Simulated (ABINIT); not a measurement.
## CeSnS3 (Pm-3m): zone-centre phonons

Aim: the zone-centre modes of CeSnS3 (Pm-3m).

Program: ABINIT 10.8.3. Level of theory: DFT PBE, scalar-relativistic, plane waves, PseudoDojo norm-conserving, 4f in core pseudopotentials. Results are calculated unless marked as measured.

This is a report of a sequence of runs, with most program output left out.

The structure was built from a prototype and need not be the compound's stable phase.

### Step 1. Set-up

It takes space group Pm-3m (No. 221, cubic). Conventional cell: a = 5.312 Å, b = 5.312 Å, c = 5.312 Å, α = 90.00°, β = 90.00°, γ = 90.00°. Sn has 12 S at 3.76 Å nearest. Ce has 6 S at 2.66 Å nearest. Nearest to S lie 2 Ce at 2.66 Å. Farther neighbours and most contacts between anions are not listed.

### Step 2. A first look

A first run with smearing and empty bands tells whether the crystal has a gap, which decides between fixed occupations and smearing later on.

probe.abi

```
# ground state
tolvrs 1.0d-08
prtden 1
prtwf 1

# basis, mesh and filling
ecut 32.0
ngkpt 4 4 4
nshiftk 1
shiftk 0.0 0.0 0.0
istwfk *1
occopt 7
tsmear 0.005
nband 30
nstep 100
diemac 9.0
prtebands 0
prtgsr 0
useylm 1

# cell and atoms
acell 10.03746928 10.03746928 10.03746928
rprim 
    1.0 0.0 0.0
    0.0 1.0 0.0
    0.0 0.0 1.0
ntypat 3
znucl 50 58 16
natom 5
typat 1 2 3 3 3
xred 
    0.0 0.0 0.0
    0.5 0.5 0.5
    0.5 0.5 0.0
    0.5 0.0 0.5
    0.0 0.5 0.5
pp_dirpath "./pseudo"
pseudos "Sn.upf, Ce.upf, S.upf"
```

The run is started by

```sh
$ OMP_NUM_THREADS=1 mpirun -n 4 abinit probe.abi > probe.log
```

The job ended after 31 s (4 MPI ranks of Arm Neoverse V2, shared host).

This step gave:

| Item | Value |
| --- | --- |
| volume per atom | 29.97 Å³ |
| pressure | 3.846 GPa |
| gap on the k-mesh | 0 eV |

No gap opens on this mesh, so smearing is kept; the printed pressure holds the stress of the finite basis too.

### Step 3. Rough relaxation

The typed start is rough, so a first relaxation with smearing and loose thresholds takes it towards rest cheaply.

prerelax.abi

```
# relaxation
ionmov 2
optcell 2
dilatmx 1.15
chkdilatmx 0
ntime 40
tolmxf 3.0d-04
tolvrs 1.0d-10
prtwf 0
prtden 0
chksymtnons 0

# basis, mesh and filling
ecut 32.0
ecutsm 3.0
ngkpt 4 4 4
nshiftk 1
shiftk 0.0 0.0 0.0
istwfk *1
occopt 7
tsmear 0.005
nband 30
nstep 100
diemac 1000000.0
prtebands 0
prtgsr 0
useylm 1

# cell and atoms
acell 10.03746928 10.03746928 10.03746928
rprim 
    1.0 0.0 0.0
    0.0 1.0 0.0
    0.0 0.0 1.0
ntypat 3
znucl 50 58 16
natom 5
typat 1 2 3 3 3
xred 
    0.0 0.0 0.0
    0.5 0.5 0.5
    0.5 0.5 0.0
    0.5 0.0 0.5
    0.0 0.5 0.5
pp_dirpath "./pseudo"
pseudos "Sn.upf, Ce.upf, S.upf"
```

The run is started by

```sh
$ OMP_NUM_THREADS=1 mpirun -n 4 abinit prerelax.abi > prerelax.log
```

The job ended after 2.8 min (4 MPI ranks).

The steps of the relaxation:

```csv
step,energy less that of the first step (eV),largest force (eV/Å),volume (Å³)
1,0.0000,0.0000,149.86
2,-0.0440,0.0000,151.74
3,-0.1598,0.0000,162.13
4,-0.1615,0.0000,163.48
```

```csv
"conventional cell, symmetrised",before,after,change
a (Å),5.312,5.468,+2.9 %
b (Å),5.312,5.468,+2.9 %
c (Å),5.312,5.468,+2.9 %
volume (Å³/atom),29.97,32.70,+9.1 %
```

Final coordinates:

```cif
data_structure
_symmetry_space_group_name_H-M 'P 1'
_symmetry_Int_Tables_number 1
_cell_length_a 5.4679
_cell_length_b 5.4679
_cell_length_c 5.4679
_cell_angle_alpha 90.000
_cell_angle_beta 90.000
_cell_angle_gamma 90.000
_cell_volume 163.48
loop_
_atom_site_label
_atom_site_type_symbol
_atom_site_fract_x
_atom_site_fract_y
_atom_site_fract_z
_atom_site_occupancy
Sn1 Sn 0.00000 0.00000 0.00000 1
Ce2 Ce 0.50000 0.50000 0.50000 1
S3 S 0.50000 0.50000 0.00000 1
S4 S 0.50000 0.00000 0.50000 1
S5 S 0.00000 0.50000 0.50000 1
```

This step gave:

| Property | Result |
| --- | --- |
| volume per atom | 32.70 Å³ |
| pressure | 0.03939 GPa |

The volume changes by +9.1 % in this run and stands +9.1 % from the first cell.

### Step 4. Relaxation

The harmonic expansion needs vanishing forces, and a free crystal bears no stress, so cell and atoms are brought to rest. Stress is more sensitive to the basis than forces are: the last 3 Ha under the cutoff are smoothed with ecutsm, and the cutoff is raised above that of the later runs.

relax.abi

```
# relaxation
ionmov 2
optcell 2
dilatmx 1.08
ntime 40
tolmxf 1.0d-05
tolvrs 1.0d-14
prtwf 0
prtden 0
chksymtnons 0

# basis, mesh and filling
ecut 40.0
ecutsm 3.0
ngkpt 4 4 4
nshiftk 1
shiftk 0.0 0.0 0.0
istwfk *1
occopt 7
tsmear 0.01
nband 30
nstep 100
diemac 1000000.0
prtebands 0
prtgsr 0
useylm 1

# cell and atoms
acell 10.33280807 10.33280807 10.33280807
rprim 
    1.0 0.0 0.0
    0.0 1.0 0.0
    0.0 0.0 1.0
ntypat 3
znucl 50 58 16
natom 5
typat 1 2 3 3 3
xred 
    0.0 0.0 0.0
    0.5 0.5 0.5
    0.5 0.5 0.0
    0.5 0.0 0.5
    0.0 0.5 0.5
pp_dirpath "./pseudo"
pseudos "Sn.upf, Ce.upf, S.upf"
```

The run is started by

```sh
$ OMP_NUM_THREADS=1 mpirun -n 4 abinit relax.abi > relax.log
```

It took 2.7 min on 4 MPI ranks; 11 min of CPU time.

Relaxation path:

```csv
step,energy less that of the first step (eV),largest force (eV/Å),volume (Å³)
1,0.0000,0.0000,163.48
2,-0.0001,0.0000,163.57
3,-0.0005,0.0000,164.30
```

```csv
"conventional cell, symmetrised",before,after,change
a (Å),5.468,5.477,+0.2 %
b (Å),5.468,5.477,+0.2 %
c (Å),5.468,5.477,+0.2 %
volume (Å³/atom),32.70,32.86,+0.5 %
```

This step gave:

```
volume per atom : 32.86 Å³
pressure        : 8.09e-4 GPa
```

The volume changes by +0.5 % in this run and stands +9.6 % from the first cell.

### Step 5. Self-consistent run for the response

The response is built on these wavefunctions, so the potential is converged far more tightly than an energy would need. Smearing stays on, as the first look found no gap above 0.3 eV.

gs.abi

```
# ground state
tolvrs 1.0d-16
prtden 1
prtwf 1

# basis, mesh and filling
ecut 32.0
ngkpt 4 4 4
nshiftk 1
shiftk 0.0 0.0 0.0
istwfk *1
occopt 7
tsmear 0.01
nband 30
nstep 100
diemac 1000000.0
prtebands 0
prtgsr 0
useylm 1

# cell and atoms
acell 10.35003234 10.35003234 10.35003234
rprim 
    1.0 0.0 0.0
    0.0 1.0 0.0
    0.0 0.0 1.0
ntypat 3
znucl 50 58 16
natom 5
typat 1 2 3 3 3
xred 
    0.0 0.0 0.0
    0.5 0.5 0.5
    0.5 0.5 0.0
    0.5 0.0 0.5
    0.0 0.5 0.5
pp_dirpath "./pseudo"
pseudos "Sn.upf, Ce.upf, S.upf"
```

The run is started by

```sh
$ OMP_NUM_THREADS=1 mpirun -n 4 abinit gs.abi > gs.log
```

Elapsed: 49 s, on 4 MPI ranks; 3.3 min of CPU time.

Numbers from this step:

- pressure: -0.2241 GPa

The cell stands at -0.22 GPa: the relaxation ran with a smoothed and higher cutoff, and the difference is a stress of the finite basis.

### Step 6. Zone-centre response

At q = 0 one unit cell holds all displacements. The response is solved for single atoms along the cell's directions, and symmetry skips those that follow from others. The crystal is treated as a metal, which screens a static field, so no field response is asked.

dfpt_gamma.abi

```

# common to the responses
getwfk_filepath "gso_WFK"
kptopt 2
nqpt 1
qpt 0.0 0.0 0.0
asr 0
chneut 0

# displacements
rfphon 1
rfatpol 1 5
rfdir 1 1 1
tolvrs 1.0d-10
prtwf 0

# basis, mesh and filling
ecut 32.0
ngkpt 4 4 4
nshiftk 1
shiftk 0.0 0.0 0.0
istwfk *1
occopt 7
tsmear 0.01
nband 30
nstep 100
diemac 1000000.0
prtebands 0
prtgsr 0
useylm 1

# cell and atoms
acell 10.35003234 10.35003234 10.35003234
rprim 
    1.0 0.0 0.0
    0.0 1.0 0.0
    0.0 0.0 1.0
ntypat 3
znucl 50 58 16
natom 5
typat 1 2 3 3 3
xred 
    0.0 0.0 0.0
    0.5 0.5 0.5
    0.5 0.5 0.0
    0.5 0.0 0.5
    0.0 0.5 0.5
pp_dirpath "./pseudo"
pseudos "Sn.upf, Ce.upf, S.upf"
```

The run is started by

```sh
$ OMP_NUM_THREADS=1 mpirun -n 4 abinit dfpt_gamma.abi > dfpt_gamma.log
```

Wall time 5.2 min (4 MPI ranks); 21 min of CPU time.

This step gave:

```yaml
largest_acoustic_frequency_at_the_zone_centre_before_the_sum_rule: -2.58 cm⁻¹
highest_optical_zone_centre_mode_no_lo_to_term: 337.2 cm⁻¹
lowest_optical_zone_centre_mode: -139.5 cm⁻¹
```

The acoustic modes at Γ come out as far as 2.6 cm⁻¹ from zero, where they should vanish, a small numerical error. The lowest optical mode is imaginary, 139i cm⁻¹, an instability at this level and on this k mesh.

### Step 7. Modes with the sum rule

anaddb reads the merged derivatives and imposes the acoustic sum rule.

anaddb.abi

```
ddb_filepath "gamma_DDB"
output_file "anaddb.abo"
outdata_prefix "anaddb"
asr 1
chneut 1
enunit 2
eivec 1
nph1l 1
qph1l 0.0 0.0 0.0 1.0
```

mrgddb.in

```
gamma_DDB
merged
2
dfpt_gammao_DDB
gso_DDB
```

The run is started by

```sh
$ mrgddb < mrgddb.in > mrgddb.log
$ OMP_NUM_THREADS=1 anaddb anaddb.abi > anaddb.log
```

Elapsed: 0.53 s, on 1 thread.

No LO-TO term; unit eigenvectors of the mass-weighted matrix, from anaddb's displacements. The modes at Γ (shares of kinetic energy by element, %) (negative means imaginary):

```csv
mode,frequency (cm⁻¹),symmetry,Sn %,Ce %,S %
1,-139.5,T1u,37,0,63
2,-139.5,T1u,37,0,63
3,-139.5,T1u,37,0,63
4,-128.8,T2u,0,0,100
5,-128.8,T2u,0,0,100
6,-128.8,T2u,0,0,100
7,-12.9,T1u,30,46,24
8,-12.9,T1u,30,46,24
9,-12.9,T1u,30,46,24
10,0.0,acoustic,33,40,27
11,0.0,acoustic,33,40,27
12,0.0,acoustic,33,40,27
13,337.2,T1u,0,15,85
14,337.2,T1u,0,15,85
15,337.2,T1u,0,15,85
```

Displacements in mode 1 (-139.5 cm⁻¹), the largest set to 1:
```
Sn1  0.00  0.00  0.56
Ce2  0.00  0.00  0.01
S3   0.00  0.00 -0.11
S4   0.00  0.00 -1.00
S5   0.00  0.00 -1.00
```

Displacements in mode 4 (-128.8 cm⁻¹), the largest set to 1:
```
Sn1  0.00  0.00  0.00
Ce2  0.00  0.00  0.00
S3   0.00  0.00  0.00
S4   0.00  0.00 -1.00
S5   0.00  0.00  1.00
```

The rule moves no optical mode by more than 0.3 cm⁻¹.

### Step 8. Sum rules set otherwise (asr 0)

Without the rule the raw error of the acoustic modes shows.

anaddb.abi, as its differences from that of step 7:

```diff
@@ -3,4 +3,4 @@
 outdata_prefix "anaddb"
-asr 1
-chneut 1
+asr 0
+chneut 0
 enunit 2
```

mrgddb.in is that of step 7.

Elapsed: 0.51 s, on 1 thread.

Zone-centre frequencies as printed; negative means imaginary. Modes:

```csv
mode,frequency (cm⁻¹)
1,-139.5
2,-139.5
3,-139.5
4,-128.9
5,-128.9
6,-128.9
7,-13.17
8,-13.17
9,-13.17
10,-2.58
11,-2.58
12,-2.58
13,337.2
14,337.2
15,337.2
```

### Step 9. Outcome

```
space group after relaxation                                           : Pm-3m
volume per atom                                                        : 32.9 Å³
highest optical zone-centre mode (no LO-TO term)                       : 337.2 cm⁻¹
lowest optical zone-centre mode                                        : -139.5 cm⁻¹
imaginary optical modes at the zone centre (no q mesh in this session) : yes
```

In words: At the PBE level the optical modes of CeSnS3 (Pm-3m) at the zone centre run from 139i to 337 cm⁻¹, so the structure is a saddle point, with 9 modes beyond 10i cm⁻¹ there. These are harmonic frequencies at zero temperature: anharmonic shifts and linewidths and thermal expansion are left out. Spin-orbit coupling is left out, which can matter for the heavy elements here. In a metal the frequencies hang on the k mesh and the smearing, most of all near Kohn anomalies. The runs are without spin polarisation, although the cell has an odd electron count or an open d or f shell, so a magnetic state was not tested. The 4f electrons are frozen in the core as for a trivalent ion, so their moments and any magnetic order are left out. The structure is a hypothetical one, built on a prototype.

[Host names and launcher messages were left out of these logs when they were recorded.]

[Logs are printed without paths, hosts, clocks, repeated set-up lines and the standing remarks that a program may print on its own settings, such as how far it seeks lower states.]

[Hosts, paths, dates, database ids (printed as entryN), source tags and the programs' standing remarks are cut or masked in the printed files.]
